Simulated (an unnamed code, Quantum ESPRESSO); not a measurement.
# Biaxial stiffness and cubic anharmonicity of a Ga₂S₂ monolayer from strained total energies

A Ga₂S₂ sheet held by a substrate or stretched as a membrane stores elastic energy. Its in-plane stiffness sets how much, and its anharmonicity sets how soon a constant stiffness ceases to suffice. We extract both, and the stress left in the starting cell, from total energies at four biaxial strains, zero included. We then predict the energy at a fifth strain that took no part in the fit.

## From elastic energy to a divided difference

For strains $\epsilon_1$ and $\epsilon_2$ along the in-plane axes, without shear, linear elasticity gives the energy per area

$$u=\tfrac12C_{11}\epsilon_1^2+C_{12}\epsilon_1\epsilon_2+\tfrac12C_{22}\epsilon_2^2 .$$

In a hexagonal sheet $C_{22}=C_{11}$. With $\epsilon_1=\epsilon_2=\epsilon$,

$$u=(C_{11}+C_{12})\epsilon^2=K\epsilon^2 .$$

Two terms are added for a real cell. If it isn't quite at the energy minimum, a linear term appears; the first departure from harmonic behaviour is cubic. Neglecting fourth and higher orders,

$$\Delta E=a\epsilon+b\epsilon^2+c\epsilon^3,\qquad K=\frac{b}{A}.$$

A biaxial stress $\sigma_0$, a force per length, does work $A\sigma_0(d\epsilon_1+d\epsilon_2)=2A\sigma_0\,d\epsilon$. Hence $\sigma_0=a/2A$, positive for tension. Near the minimum the cubic term is negligible, and $a+2b\epsilon_0=0$ gives $\epsilon_0=-a/2b$. It follows that $\sigma_0=-K\epsilon_0$.

Division by the strain linearises the problem:

$$Y=\frac{\Delta E}{\epsilon}=a+b\epsilon+c\epsilon^2 .$$

At $\pm h$ the half-difference and the mean are

$$\frac{Y_+-Y_-}{2}=bh,\qquad a_2=\frac{Y_++Y_-}{2}=a+ch^2 .$$

At the outer strain, $Y_4-a_2-b\epsilon_4=c(\epsilon_4^2-h^2)$, so

$$c=\frac{Y_4-a_2-b\epsilon_4}{\epsilon_4^2-h^2},\qquad a=a_2-ch^2 .$$

## The coefficients for Ga₂S₂

The cell and atomic heights were relaxed with one PBE code, and the strained energies were computed with another. The heights were held fixed while the in-plane lattice was scaled, so the result is a clamped stiffness.

| quantity | symbol | value | unit | origin |
| --- | --- | --- | --- | --- |
| area of the unstrained cell | $A$ | 11.40 | Å² | computed [1] |
| strain step | $h$ | 1.5 | % | setting of the series |
| strain of the outer fitted row | $\epsilon_4$ | −3 | % | setting of the series |
| strain of the withheld run | $\epsilon^*$ | 3 | % | setting of the series |
| energy of the cell at −1.5 % less that at zero strain | $E_-$ | 23.75 | meV | computed [2] |
| energy of the cell at 1.5 % less that at zero strain | $E_+$ | 19.62 | meV | computed [2] |
| energy of the cell at −3 % less that at zero strain | $E_4$ | 96.92 | meV | computed [2] |

[1] Computed: unnamed code, plane-wave DFT, PBE, unnamed-code PAW.

[2] Computed: Quantum ESPRESSO 7.5, plane-wave DFT, PBE, GBRV ultrasoft pseudopotentials.

Constants: $e$ = 1.6022×10⁻¹⁹ C.

With strain in per cent, the three quotients are

$$Y_-=\frac{23.75}{-1.500}=-15.83,\quad Y_+=\frac{19.62}{1.500}=13.08,\quad Y_4=\frac{96.92}{-3.000}=-32.31$$

in meV per %. The harmonic coefficient is

$$b=\frac{13.08-(-15.83)}{2\times1.500}=9.637\ \text{meV}/\%^2 ,$$

and the mean is

$$a_2=\frac{13.08+(-15.83)}{2}=-1.375\ \text{meV}/\% .$$

The outer row gives

$$c=\frac{-32.31-(-1.375)-9.637\times(-3.000)}{(-3.000)^2-1.500^2}=\frac{-2.024}{6.750}=-0.300\ \text{meV}/\%^3 ,$$

and therefore

$$a=-1.375-(-0.300)\times1.500^2=-0.7000\ \text{meV}/\% .$$

## Stiffness, stress and third-order constant

Passing from per cent to pure strain multiplies $b$ by $10^4$. With 1 eV = $1.6022\times10^{-19}$ J and 1 Å² = $10^{-20}$ m²,

$$K=\frac{9.637\times10^{-3}\times10^4}{11.40}\times1.6022\times10^{-19}\times10^{20}=135.4\ \text{N/m}.$$

The strain of least energy is

$$\epsilon_0=-\frac{-0.7000}{2\times9.637}=0.036\ \% .$$

Thus $\sigma_0=-K\epsilon_0$ is about $-0.05$ N/m: the starting cell is slightly compressed at the level used for the energies. This stress comes mostly from the mismatch between the two calculations, with a smaller part left over from the relaxation itself. It isn't a property of the free monolayer.

The third-order constant, relative to the stiffness, is

$$\frac{100c}{b}=\frac{100\times(-0.300)}{9.637}=-3.11 .$$

Its negative sign means that the monolayer softens in tension and stiffens in compression. Part of it depends on the strain measure. With the finite strain $\eta=\epsilon+\epsilon^2/2$, a purely quadratic energy $K\eta^2$ already contains $+K\epsilon^3$. The ratio belonging to $\eta$ is therefore lower by one, about $-4.1$.

## Predicting the withheld energy

The parabola through the three middle rows predicts, at 3 % tension,

$$E^*_2=-1.375\times3.000+9.637\times3.000^2=82.61\ \text{meV}.$$

The cubic law predicts

$$E^*_3=-0.7000\times3.000+9.637\times3.000^2-0.300\times3.000^3=76.53\ \text{meV}.$$

| quantity | estimate | reference | unit | estimate less reference |
| --- | --- | --- | --- | --- |
| energy at 3 %, cubic law | 76.53 | 77.10 (a) | meV | −0.57 (−0.7 %) |
| energy at 3 %, parabola | 82.61 | 77.10 (a) | meV | +5.5 (+7.1 %) |
| stiffness, against a parabola fitted to five strains at another level | 135.4 | 124.4 (b) | N/m | +11 (+8.8 %) |

(a) Full calculation of the withheld strain, by Quantum ESPRESSO 7.5, plane-wave DFT, PBE, GBRV ultrasoft pseudopotentials.

(b) Full calculation: Quantum ESPRESSO 7.5, plane-wave DFT, LDA, GBRV ultrasoft pseudopotentials.

The parabola is 5.5 meV too high, as expected when softening in tension is left out. The cubic law removes most of this error and ends 0.57 meV too low.

To see what the remaining miss means, we add a quartic term $d\epsilon^4$. Sums over opposite strains remove all odd terms:

$$E_++E_-=2bh^2+2dh^4,\qquad E^*+E_4=8bh^2+32dh^4 .$$

Eliminating $b$ gives

$$E^*=4(E_++E_-)-E_4+24dh^4 .$$

The cubic law is this expression without its last term, so it misses by $-24dh^4$. The observed sign implies a positive $d$, roughly 0.005 meV/%⁴, provided the energies are smooth enough. That condition matters: the miss combines the five total energies with weights whose magnitudes add up to 16, so errors of about 0.04 meV in each could, at worst, produce all of it.

If the quartic term is real, it changes $K$ by only about 0.1 %. It enters the fitted $c$ as $-2dh$, making the third-order constant about 5 % too negative.

## How far the stiffness can be trusted

The LDA reference for the stiffness is another computed value, taken at the same cell and heights, and the PBE value lies 11 N/m above it. The quartic contribution to the LDA parabola can't explain this: it raises the reference, and by well under one per cent.

The common cell matters far more. With these heights the LDA energy is lowest at nearly 3 % compression, so for LDA this cell is strongly stretched. The curvature varies as $b+3c\epsilon$, and with the PBE coefficients 1 % of stretch lowers it by about 9 %; the LDA energies soften at a similar rate. At its own minimum, with the same heights, LDA is in fact the stiffer of the two, by roughly 15 %. The lower reference therefore reflects the stretched cell and doesn't mean that LDA makes softer bonds.

For a free sheet, the clamped heights are the main limitation. The layer has four atomic planes, S–Ga–Ga–S, and can thin under tension or thicken under compression. Such relaxation lowers the strained energies; a reduction of $K$ by ten per cent or more is plausible, though conjectured here.

The next calculation should therefore relax the heights at every strain, with the same PBE code and pseudopotentials throughout. It would lower both the stiffness and the energy at 3 % strain. The change in the third-order constant has no sign fixed by this argument.

Wall times in the study that this comes from, which may hold more runs than are used here (GaS, k-mesh 12×12×1), on shared hosts:

| program | run | level | atoms | cutoff | hardware | wall time |
| --- | --- | --- | --- | --- | --- | --- |
| unnamed code | cell relaxation | PBE | 4 | 420 eV | 2 threads of Arm Neoverse V1 | 25 s |
